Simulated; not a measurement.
# 1 ML Co on W(110), 2 substrate layers: parallel and opposed starts

A self-consistent run ends on one state, which hangs on the start. Several orders of 1 ML Co on W(110), 2 substrate layers are therefore started and their energies compared.

Program: an electronic-structure code. Level of theory: PBE; plane-wave spin-polarised DFT, collinear, PAW, self-consistent single point; PAW set soft_1. Results are calculated unless marked as measured.

### 1. The starting structure

The cell holds 3 atoms: 2 W and 1 Co. Cell: a = 2.741 Å, b = 2.741 Å, c = 18.326 Å, α = 90.0°, β = 90.0°, γ = 109.5°. pseudomorphic film on the measured substrate lattice, hard-sphere layer spacings, unrelaxed, 14 A of vacuum. Vacuum lies along c.

As a file:

```cif
data_structure
_symmetry_space_group_name_H-M 'P 1'
_symmetry_Int_Tables_number 1
_cell_length_a 2.7407
_cell_length_b 2.7407
_cell_length_c 18.3264
_cell_angle_alpha 90.000
_cell_angle_beta 90.000
_cell_angle_gamma 109.471
_cell_volume 129.79
loop_
_atom_site_label
_atom_site_type_symbol
_atom_site_fract_x
_atom_site_fract_y
_atom_site_fract_z
_atom_site_occupancy
W1 W 0.00000 0.00000 0.38196 1
W2 W 0.50000 0.50000 0.50407 1
Co3 Co 0.00000 0.00000 0.61804 1
```

### 2. Order 1, typed as ferro +

The first start has every moment pointing the same way.

Contents of input.yaml:

```yaml
crystal:
  lattice:
    - [1.582345, -2.237774, 0.0]
    - [1.582345, 2.237774, 0.0]
    - [0.0, 0.0, 18.326415]
  atoms:
    - { symbol: W, position: [0.0, 0.0, 0.381962] }
    - { symbol: W, position: [0.5, 0.5, 0.504069] }
    - { symbol: Co, position: [0.0, 0.0, 0.618038], spin: 2.0 }
magnetization:
  spin_polarized: true
kpoints:
  mp_grid: { grid: [14, 14, 1] }
hamiltonian:
  xc: pbe
  pseudopotentials: { kind: paw, paw: { folder: soft_1 } }
scf:
  occupations: { method: fermi_dirac, width: 0.1 }
  lower_state_search: "off"
checkpoint:
  write: ground.run
  compress: false
  write_wavefunctions: false
  write_every: 100000
output:
  write_density: true
  write_potential: true
  elf: true
  volumetric_format: npy
```

Launch:

```bash
$ dft run input.yaml --threads 4 --pin off --max-ram 8192MiB --backend cpu --events-out ev --progress --plain --runs-dir out
```

Numbers of over 12 decimals in the logs are rounded to 6 here.

The program printed:

```text
Engine: dft, aarch64-unknown-linux-gnu
Pseudopotentials: kind: paw
Pseudopotential: W, paw, valence charge 14, recommended cutoff 420 eV (normal), soft_1/W.paw
Pseudopotential: Co, paw, valence charge 17, recommended cutoff 420 eV (normal), soft_1/Co.paw
Functional definition: PBE
  parameter kappa = 0.804
  parameter beta = 0.066725
  exchange = pbe_x(kappa = kappa, mu = beta*pi^2/3)
  correlation = pbe_c(beta = beta)
Crystal: 3 atoms, lattice volume = 129.785 Å³
Basis set: ecut = 420 eV, 2595 PW (Γ)
Bands: 29, of which v1, the nominal top of the filled ones, is band 23 counted from 1 (22 counted from 0)
Symmetry: 4 space group operations
Space group: Cmm2 (ITA 35), of the structure as read, at distance tolerance 5.1e-5 Å
Magnetic group: BNS 35.165 (UNI 263), of the structure as read, at distance tolerance 5.1e-5 Å
k-points: 57 of 196
Non-local potential: W, projectors of the file, l = 0: 3, l = 1: 2, l = 2: 2, l = 3: 1
Non-local potential: Co, projectors of the file, l = 0: 3, l = 1: 2, l = 2: 3, l = 3: 1
PAW form: soft (Blöchl's): semilocal exchange-correlation on the pseudo side does not see the compensation charge
PAW one-centre angular grid: W, 590 points (default); XC on 64 Gauss nodes
PAW one-centre angular grid: Co, 590 points (default); XC on 64 Gauss nodes
Initial density: superposition of atomic densities (neutral atoms: chi_scale 0, normalization atom)
Starting moments: Σ|m| = 2 μB on 1 of 3 sites
Initial wavefunctions: pseudopotential atomic-orbital guess
Functional: x = pbe(κ = 0.804, μ = 0.219515), c = pbe(β = 0.066725)
SCF iter   1: F=—  HF=-25896.998460 eV  |F-HF|=—  |Δ(HF+E_count)|=         —  Δρ=1.05e-1 (↑2.77e-2 ↓1.05e-1)  dr2=4.97e1  dr2_m=2.18e0  M=0.795 μB ∫|m|=0.892 μB  β_m=0.30  ethr=3.10e-3  ⟨swp⟩=7.9  Hψ=16017  notcnv=0
preconditioner: auto → LDOS  [metal: Δε(μ)=0.002 eV  Ē_g=5.199 eV  σ=0.100 eV  W_gap=0.00  n_scr=12 (ndim 8)  ℏωp=14.9 eV  f_vac=0.549  D(μ)=3.13/eV (n_scr^D=12)]
spin=Collinear: LDOS preconditioning applied to the charge; magnetization (m = ρ↑ − ρ↓) channel mixes plain (no charge-response kernel on spin).
SCF iter   2: F=—  HF=-25895.775312 eV  |F-HF|=—  |Δ(HF+E_count)|=    1.22e0  Δρ=6.57e-2 (↑2.06e-2 ↓6.57e-2)  dr2=2.76e1  dr2_m=7.40e-1  M=0.848 μB ∫|m|=0.973 μB  β_m=0.30  ethr=3.10e-3  ⟨swp⟩=2.4  Hψ=6074  notcnv=0  defer=3
SCF iter   3: F=—  HF=-25895.091735 eV  |F-HF|=—  |Δ(HF+E_count)|=   6.84e-1  Δρ=1.03e-2 (↑1.03e-2 ↓1.03e-2)  dr2=2.66e0  dr2_m=1.07e-2  M=1.223 μB ∫|m|=1.380 μB  β_m=1.00  ethr=3.10e-3  ⟨swp⟩=4.4  Hψ=7463  notcnv=0  defer=3
SCF iter   4: F=—  HF=-25895.072495 eV  |F-HF|=—  |Δ(HF+E_count)|=   1.92e-2  Δρ=1.21e-2 (↑1.21e-2 ↓5.90e-3)  dr2=8.18e-1  dr2_m=1.72e-2  M=1.245 μB ∫|m|=1.473 μB  β_m=1.00  ethr=3.10e-3  ⟨swp⟩=2.1  Hψ=4674  notcnv=0  defer=2
SCF iter   5: F=—  HF=-25895.096623 eV  |F-HF|=—  |Δ(HF+E_count)|=   2.41e-2  Δρ=1.25e-2 (↑6.51e-3 ↓1.25e-2)  dr2=1.73e-1  dr2_m=1.02e-1  M=1.445 μB ∫|m|=1.696 μB  β_m=1.00  ethr=1.82e-3  ⟨swp⟩=2.0  Hψ=3714  notcnv=0
SCF iter   6: F=—  HF=-25895.088576 eV  |F-HF|=—  |Δ(HF+E_count)|=   8.05e-3  Δρ=5.48e-3 (↑1.24e-3 ↓5.48e-3)  dr2=8.65e-2  dr2_m=8.39e-3  M=1.509 μB ∫|m|=1.770 μB  β_m=1.00  ethr=3.85e-4  ⟨swp⟩=1.1  Hψ=3574  notcnv=0
SCF iter   7: F=—  HF=-25895.105510 eV  |F-HF|=—  |Δ(HF+E_count)|=   1.69e-2  Δρ=4.09e-3 (↑1.26e-3 ↓4.09e-3)  dr2=6.70e-2  dr2_m=3.46e-3  M=1.549 μB ∫|m|=1.816 μB  β_m=0.30  ethr=1.92e-4  ⟨swp⟩=1.1  Hψ=3639  notcnv=0
Mixer restart at iter 7: flushing history
spin-set hold released at iteration 7 (site moments contracting): the magnetisation degrees of freedom join the quasi-Newton model from the next iteration; the mixer history was flushed
SCF iter   8: F=—  HF=-25895.130469 eV  |F-HF|=—  |Δ(HF+E_count)|=   2.50e-2  Δρ=5.47e-3 (↑9.82e-4 ↓5.47e-3)  dr2=9.72e-2  dr2_m=9.64e-3  M=1.587 μB ∫|m|=1.858 μB  β_m=0.65  ethr=1.49e-4  ⟨swp⟩=1.1  Hψ=3426  notcnv=0
SCF iter   9: F=—  HF=-25895.151430 eV  |F-HF|=—  |Δ(HF+E_count)|=   2.10e-2  Δρ=7.05e-3 (↑1.42e-3 ↓7.05e-3)  dr2=1.40e-1  dr2_m=1.97e-2  M=1.634 μB ∫|m|=1.909 μB  β_m=0.82  ethr=1.49e-4  ⟨swp⟩=1.3  Hψ=3412  notcnv=0
SCF iter  10: F=—  HF=-25895.159618 eV  |F-HF|=—  |Δ(HF+E_count)|=   8.19e-3  Δρ=2.67e-3 (↑1.39e-3 ↓2.67e-3)  dr2=1.24e-2  dr2_m=3.83e-3  M=1.658 μB ∫|m|=1.935 μB  β_m=0.72  ethr=1.49e-4  ⟨swp⟩=1.9  Hψ=4311  notcnv=0
SCF iter  11: F=—  HF=-25895.159410 eV  |F-HF|=—  |Δ(HF+E_count)|=   2.08e-4  Δρ=1.30e-3 (↑4.90e-4 ↓1.30e-3)  dr2=2.04e-3  dr2_m=7.84e-4  M=1.697 μB ∫|m|=1.987 μB  β_m=0.73  ethr=2.76e-5  ⟨swp⟩=2.3  Hψ=5419  notcnv=0
SCF iter  12: F=—  HF=-25895.160006 eV  |F-HF|=—  |Δ(HF+E_count)|=   5.96e-4  Δρ=2.84e-4 (↑2.84e-4 ↓1.98e-4)  dr2=1.96e-4  dr2_m=3.28e-5  M=1.692 μB ∫|m|=1.986 μB  β_m=0.71  ethr=4.53e-6  ⟨swp⟩=2.1  Hψ=4900  notcnv=0
SCF iter  13: F=—  HF=-25895.160096 eV  |F-HF|=—  |Δ(HF+E_count)|=   9.00e-5  Δρ=3.11e-4 (↑7.65e-5 ↓3.11e-4)  dr2=1.40e-4  dr2_m=2.23e-5  M=1.694 μB ∫|m|=1.990 μB  β_m=0.68  ethr=4.36e-7  ⟨swp⟩=2.4  Hψ=6020  notcnv=0
SCF iter  14: F=—  HF=-25895.160101 eV  |F-HF|=—  |Δ(HF+E_count)|=   4.45e-6  Δρ=7.13e-5 (↑2.95e-5 ↓7.13e-5)  dr2=9.56e-6  dr2_m=1.95e-6  M=1.692 μB ∫|m|=1.990 μB  β_m=0.72  ethr=3.11e-7  ⟨swp⟩=2.0  Hψ=4019  notcnv=0
SCF iter  15: F=—  HF=-25895.160108 eV  |F-HF|=—  |Δ(HF+E_count)|=   6.89e-6  Δρ=1.74e-5 (↑8.97e-6 ↓1.74e-5)  dr2=1.35e-6  dr2_m=1.60e-7  M=1.692 μB ∫|m|=1.990 μB  β_m=0.75  ethr=2.12e-8  ⟨swp⟩=2.1  Hψ=4685  notcnv=0
SCF iter  16: F=—  HF=-25895.160108 eV  |F-HF|=—  |Δ(HF+E_count)|=   3.53e-7  Δρ=1.04e-5 (↑4.63e-6 ↓1.04e-5)  dr2=3.68e-7  dr2_m=2.89e-8  M=1.692 μB ∫|m|=1.990 μB  β_m=0.81  ethr=3.01e-9  ⟨swp⟩=2.0  Hψ=4684  notcnv=0
SCF iter  17: F=-25895.160108 eV  HF=-25895.160108 eV  |F-HF|=6.78e-9  |Δ(HF+E_count)|=   4.56e-8  Δρ=1.76e-6 (↑1.07e-6 ↓1.76e-6)  dr2=1.34e-8  dr2_m=1.35e-9  M=1.692 μB ∫|m|=1.991 μB  ethr=2.22e-10  ⟨swp⟩=3.2  Hψ=11323  notcnv=0
SCF 1 converged in 17 iterations: F = -25895.160108 eV  dr2 = 1.34e-8
  greatest PAW one-centre occupation: 1.001 electrons in one spin orbital (limit 2), on the Co atom at site 2 (counted from 0), in its partial waves of l = 1
WARN: The output density's exchange-correlation potential varies sharply where the density is thin. Do not read a vacuum level from v_tot or v_xc, or from such a field of the output density. On a cell that repeats whose density bears no net charge and no dipole along the vacuum's axis use v_es (v_loc + v_h of the components); under efield.dipole_correction with no amplitude use v_es + v_field, which holds any externa [...]
SCF converged after 17 iterations
Magnetization: 1.6923 μB (23.3461 up, 21.6539 down)
Absolute magnetization: 1.9926 μB (∫|ρ↑−ρ↓|, with the PAW one-centre terms)
Spin contamination: 0.1770 ħ² per cell (⟨S²⟩ above its minimum at these occupations)
Per-site moments (μB) at R_I (Å): [(-0.019106, 1.130540), (0.027178, 1.080895), (1.753341, 1.080895)]
Free energy (F): -25895.160108 eV
Harris-Foulkes:  -25895.160108 eV  (|F-HF|=6.78e-9)
Internal energy: -25895.038690 eV  (E = F + TS)
E sigma→0 (E₀):  -25895.099399 eV
Entropy (-TS):   -0.121418 eV (-40.473 meV/atom)
Fermi energy:    4.023451 eV
--- Per-component energies (eV) ---
  E_band       = -1163.829818
  E_kinetic    = 1125.822519
  E_local      = -38222.397275  (includes V_loc(G=0)·N_el)
  E_nonlocal   = 387.410191
  E_hartree    = 18501.074639
  E_xc         = -621.423762
  E_vxc        = -572.987243  (∫ρ·V_xc dr)
  E_paw        = -18729.763197  (= ΣΔE_a)
  E_vpaw       = -883.840293  (= ΣTr[D̂ρ^β])
  E_aug_tail   = 0.000281  (compensation charges beyond the density's cutoff)
  E_ewald      = 11664.237915
  E_smearing   = -0.121418  (= −TS)
  E_closure    = 0.000000  (closes the sum)
  Σ components = -25895.160108   (vs F -25895.160108, Δ=0.00e0)
--- Band table (eV; the first three rows and the last of 114) ---
  k-point 0 ↑: bands = [... 19 lower, 2.1893, 2.3808, 2.4853, 2.8888, 3.6369, 4.6702, 4.8024, 5.9083, ... 2 higher]
  k-point 1 ↑: bands = [... 19 lower, 2.1636, 2.3160, 2.5491, 2.9428, 3.4855, 4.5317, 4.9806, 5.8559, ... 2 higher]
  k-point 2 ↑: bands = [... 19 lower, 2.0951, 2.2257, 2.6009, 3.0745, 3.2008, 4.3668, 5.3969, 5.8155, ... 2 higher]
  k-point 56 ↓: bands = [... 19 lower, 4.0775, 4.0905, 4.7613, 5.3404, 5.9365, 6.4144, 6.5465, 9.5397, ... 2 higher]
```

It took 18 s on 4 threads of Arm Neoverse V2, shared host; peak memory 0.71 GiB.

Reading the cycles: dr2 is the Hartree energy of the density residual (eV), the measure of convergence; HF is the Harris–Foulkes estimate of the energy, which meets the free energy F at convergence.

Site moment by atom:

| atom | site moment (μB) |
| --- | --- |
| W1 | -0.02 |
| W2 | 0.03 |
| Co3 | 1.75 |

The run ends ferromagnetic, with moments up to 1.75 μB.

Spin density in the ca plane at fractional y = 0.000, with atoms of W and Co within 0.2 Å of it.

Values in e/Å³, 5 rows by 16 columns, each cell a mean:
```
0.0 0.0 0.0 0.0 0.0 0.0 0.0 0.0 0.0 0.7 0.6 0.0 0.0 0.0 0.0 0.0
0.0 0.0 0.0 0.0 0.0 0.0 0.0 0.0 0.0 0.0 0.0 0.0 0.0 0.0 0.0 0.0
0.0 0.0 0.0 0.0 0.0 0.0 0.0 0.0 0.0 0.0 0.0 0.0 0.0 0.0 0.0 0.0
0.0 0.0 0.0 0.0 0.0 0.0 0.0 0.0 0.0 0.1 0.1 0.0 0.0 0.0 0.0 0.0
0.0 0.0 0.0 0.0 0.0 0.0 0.0 0.0 0.0 1.3 1.1 0.0 0.0 0.0 0.0 0.0
```
Columns run along c (18.3 Å), rows up along a (2.7 Å). Atoms in or near the plane, at fractional coordinates: W at (0.38, 0.00), Co at (0.62, 0.00).

Valence density in the ca plane at fractional y = 0.000, with atoms of W and Co within 0.2 Å of it. It is the smooth field of the valence electrons, not physical close to the nuclei.

Ten steps, logarithmic in the rise over the least value, from '0' (0 e/Å³) to '9' (39 e/Å³), each cell a mean:
```
00000000000000145542111112786200000000000000
00000000000000134431111111453100000000000000
00000000000000012211111111111000000000000000
00000000000000011111111110010000000000000000
00000000000000011111111111111000000000000000
00000000000000023321111111232000000000000000
00000000000000135541111112575100000000000000
00000000000000145542111113897200000000000000
```
Columns run along c (18.3 Å), rows up along a (2.7 Å). Atoms in or near the plane, at fractional coordinates: W at (0.38, 0.00), Co at (0.62, 0.00).

ELF in the ca plane at fractional y = 0.000, with atoms of W and Co within 0.2 Å of it. It is the smooth field of the valence electrons, not physical close to the nuclei.

Values, 5 rows by 16 columns, each cell a mean:
```
0.00 0.00 0.00 0.01 0.07 0.40 0.53 0.39 0.35 0.34 0.29 0.06 0.01 0.00 0.00 0.00
0.00 0.00 0.00 0.03 0.18 0.32 0.36 0.39 0.37 0.25 0.21 0.11 0.01 0.00 0.00 0.00
0.00 0.00 0.00 0.03 0.26 0.43 0.34 0.41 0.40 0.30 0.28 0.14 0.01 0.00 0.00 0.00
0.00 0.00 0.00 0.02 0.13 0.31 0.46 0.38 0.36 0.25 0.21 0.09 0.01 0.00 0.00 0.00
0.00 0.00 0.00 0.01 0.06 0.43 0.46 0.40 0.36 0.39 0.34 0.05 0.01 0.00 0.00 0.00
```
Columns run along c (18.3 Å), rows up along a (2.7 Å). Atoms in or near the plane, at fractional coordinates: W at (0.38, 0.00), Co at (0.62, 0.00).

### 3. Run 2 (antiferro q=(1/2,1/2,0) +−)

Wavevectors q are in fractions of the reciprocal vectors of the first cell as typed.

Opposed moments come next; the k mesh has the same density, so that energies compare.

This order needs a doubled cell of 6 atoms.

input.yaml, the sections that differ from step 2:

```yaml
crystal:
  lattice:
    - [3.16469, -4.475548, 0.0]
    - [3.16469, 0.0, 0.0]
    - [0.0, 0.0, 18.326415]
  atoms:
    - { symbol: W, position: [0.0, 0.0, 0.381962] }
    - { symbol: W, position: [0.5, 0.0, 0.381962] }
    - { symbol: W, position: [0.0, 0.5, 0.504069] }
    - { symbol: W, position: [0.5, 0.5, 0.504069] }
    - { symbol: Co, position: [0.0, 0.0, 0.618038], spin: 2.0 }
    - { symbol: Co, position: [0.5, 0.0, 0.618038], spin: -2.0 }
kpoints:
  mp_grid: { grid: [7, 14, 1] }
# magnetization, hamiltonian, scf, checkpoint: as in step 2
# output: removed
```

The program printed:

```text
[...]
Crystal: 6 atoms, lattice volume = 259.570 Å³
Basis set: ecut = 420 eV, 5097 PW (Γ)
Bands: 57, of which v1, the nominal top of the filled ones, is band 45 counted from 1 (44 counted from 0)
[... 1 set-up line as in the run before ...]
[...]
k-points: 32 of 98
[...]
Starting moments: Σ|m| = 4 μB on 2 of 6 sites
Starting magnetic order: antiferromagnet; a translation exchanges its spin sublattices: spin-degenerate at every k-point
[...]
SCF iter   1: F=—  HF=-51794.031982 eV  |F-HF|=—  |Δ(HF+E_count)|=         —  Δρ=7.78e-2 (↑7.78e-2 ↓7.78e-2)  dr2=9.97e1  dr2_m=4.62e0  M=0.000 μB ∫|m|=1.725 μB  β_m=0.30  ethr=3.10e-3  ⟨swp⟩=8.5  Hψ=8111  notcnv=0  defer=4
[...]
SCF iter  20: F=-51790.160763 eV  HF=-51790.160763 eV  |F-HF|=6.68e-8  |Δ(HF+E_count)|=   2.39e-8  Δρ=3.40e-6 (↑3.40e-6 ↓3.40e-6)  dr2=7.08e-8  dr2_m=1.86e-9  M=0.000 μB ∫|m|=3.389 μB  ethr=1.11e-10  ⟨swp⟩=3.0  Hψ=3743  notcnv=0
SCF 1 converged in 20 iterations: F = -51790.160763 eV  dr2 = 7.08e-8
[...]
SCF converged after 20 iterations
Magnetization: 0.0000 μB (45.0000 up, 45.0000 down)
Absolute magnetization: 3.3950 μB (∫|ρ↑−ρ↓|, with the PAW one-centre terms)
[...]
Per-site moments (μB) at R_I (Å): [(0.023907, 1.130540), (-0.023907, 1.130540), (-0.015793, 1.080895), (0.015793, 1.080895), (1.480261, 1.080895), (-1.480261, 1.080895)]
Free energy (F): -51790.160763 eV
[...]
Internal energy: -51789.921307 eV  (E = F + TS)
E sigma→0 (E₀):  -51790.041035 eV
Entropy (-TS):   -0.239456 eV (-39.909 meV/atom)
Fermi energy:    4.033389 eV
[...]
```

The job ended after 15 s (4 threads; peak memory 0.92 GiB).

Site moment by atom:

| atom | site moment (μB) |
| --- | --- |
| W1 | 0.02 |
| W2 | -0.02 |
| W3 | -0.02 |
| W4 | 0.02 |
| Co5 | 1.48 |
| Co6 | -1.48 |

The run ends antiferromagnetic, with moments up to 1.48 μB, 26.6 meV an atom above the first run in free energy.

### 4. Run 3 (antiferro q=(0,1/2,0) +−)

The density is converged from the given moments; the state reached depends on that start.

The cell is doubled to 6 atoms to hold this order.

This run holds the same structure in another cell (a 5.481 → 2.741 Å, b 3.165 → 5.481 Å, γ 54.7 → 109.5°).

input.yaml, the sections that differ from step 3:

```yaml
crystal:
  lattice:
    - [1.582345, -2.237774, 0.0]
    - [3.16469, 4.475548, 0.0]
    - [0.0, 0.0, 18.326415]
  atoms:
    - { symbol: W, position: [0.0, 0.0, 0.381962] }
    - { symbol: W, position: [0.0, 0.5, 0.381962] }
    - { symbol: W, position: [0.5, 0.25, 0.504069] }
    - { symbol: W, position: [0.5, 0.75, 0.504069] }
    - { symbol: Co, position: [0.0, 0.0, 0.618038], spin: 2.0 }
    - { symbol: Co, position: [0.0, 0.5, 0.618038], spin: -2.0 }
kpoints:
  mp_grid: { grid: [14, 7, 1] }
# magnetization, hamiltonian, scf, checkpoint: as in step 3
```

The program printed:

```text
[...]
Crystal: 6 atoms, lattice volume = 259.570 Å³
Basis set: ecut = 420 eV, 5109 PW (Γ)
Bands: 57, of which v1, the nominal top of the filled ones, is band 45 counted from 1 (44 counted from 0)
Symmetry: 2 space group operations
[...]
k-points: 50 of 98
[...]
Starting moments: Σ|m| = 4 μB on 2 of 6 sites
[...]
Per-site moments (μB) at R_I (Å): [(-0.018691, 1.130540), (0.018691, 1.130540), (-3.684783902969339e-17, 1.080895), (8.365416501091678e-17, 1.080895), (1.642671, 1.080895), (-1.642671, 1.080895)]
Free energy (F): -51790.232972 eV
[...]
Internal energy: -51789.988665 eV  (E = F + TS)
E sigma→0 (E₀):  -51790.110819 eV
Entropy (-TS):   -0.244307 eV (-40.718 meV/atom)
Fermi energy:    4.045354 eV
[...]
[key lines of the parts left out:]
SCF converged after 20 iterations
Magnetization: 0.0000 μB (45.0000 up, 45.0000 down)
```

The job ended after 22 s (4 threads; peak memory 1.1 GiB; 85 s of CPU time).

Site moment by atom:

| atom | site moment (μB) |
| --- | --- |
| W1 | -0.02 |
| W2 | 0.02 |
| W3 | 0.00 |
| W4 | 0.00 |
| Co5 | 1.64 |
| Co6 | -1.64 |

The run ends antiferromagnetic, with moments up to 1.64 μB, 14.5 meV an atom above the first run in free energy.

### 5. The states side by side

Lowest of the starts tried; no proof of the ground state. Ranking, by row:

| typed order | final state | order kept | energy over the lowest (meV an atom) | energy (meV a magnetic atom) | largest moment (μB) | net moment (μB a cell) | atoms |
| --- | --- | --- | --- | --- | --- | --- | --- |
| ferro + | ferromagnetic | yes | 0 | 0 | 1.753 | 1.692 | 3 |
| antiferro q=(0,1/2,0) +- | antiferromagnetic | yes | 14.54 | 43.62 | 1.643 | 0 | 6 |
| antiferro q=(1/2,1/2,0) +- | antiferromagnetic | yes | 26.58 | 79.73 | 1.48 | 0 | 6 |

### 6. Against a Heisenberg model

Couplings from a run on the lowest state (constrained moments), the nearest shells, then any above a tenth of the largest J:

| pair | distance (Å) | mean J (meV) | range within the shell (meV) |
| --- | --- | --- | --- |
| Co–Co | 2.74 | 12.0 | 0 |
| Co–Co | 3.16 | -3.96 | 0 |
| Co–Co | 4.48 | -0.482 | 0 |
| Co–Co | 5.25 | -0.744 | 0 |
| Co–Co | 5.48 | -0.775 | 0 |
| Co–Co | 6.33 | 0.981 | 0 |
| Co–Co | 6.90 | 0.120 | 0 |
| Co–Co | 7.75 | 0.223 | 0 |

With E = −Σ J e·e over ordered pairs, summed pair by pair out to 8.22 Å, the orders cost (meV a magnetic atom):

| typed order | self-consistent | from the couplings |
| --- | --- | --- |
| ferro + | 0.0 | 0.0 |
| antiferro q=(0,1/2,0) +- | 43.6 | 27.9 |
| antiferro q=(1/2,1/2,0) +- | 79.7 | 87.8 |

### 7. Results

- lowest state found: ferromagnetic (typed ferro +)
- largest site moment in that state: 1.75 μB
- net moment a cell in that state: 1.69 μB
- next state: antiferromagnetic, 43.6 meV a magnetic atom higher

**Reading.** Of the runs that finished, the ferromagnetic state from the start «ferro +» lies lowest, with moments up to 1.75 μB, 44 meV a magnetic atom below the next, an antiferromagnetic state. The couplings rank the orders as the self-consistent runs do; the largest miss is 15.7 meV, on an order at 43.6 meV.

To bear in mind: Only free energies at a smearing of 0.1 eV are compared; with states at the Fermi level the differences shift at zero width. Only 3 distinct end states were reached, which is no proof of the ground state: further patterns and wavevectors are not in the ranking. The program's own search for lower states was off in the run that this rests on.

[Logs and program files are shortened in this print: banners, set-up blocks, solver, clock and traceback lines can be left out without a mark of their own.]

[Logs are printed without paths, hosts, clocks, repeated set-up lines and the standing remarks that a program may print on its own settings, such as how far it seeks lower states.]

[Hosts, paths, dates, database ids (printed as entryN), source tags and the programs' standing remarks are cut or masked in the printed files.]

[Where a cell is said to come from a database of computed structures, the database is the Materials Project.]
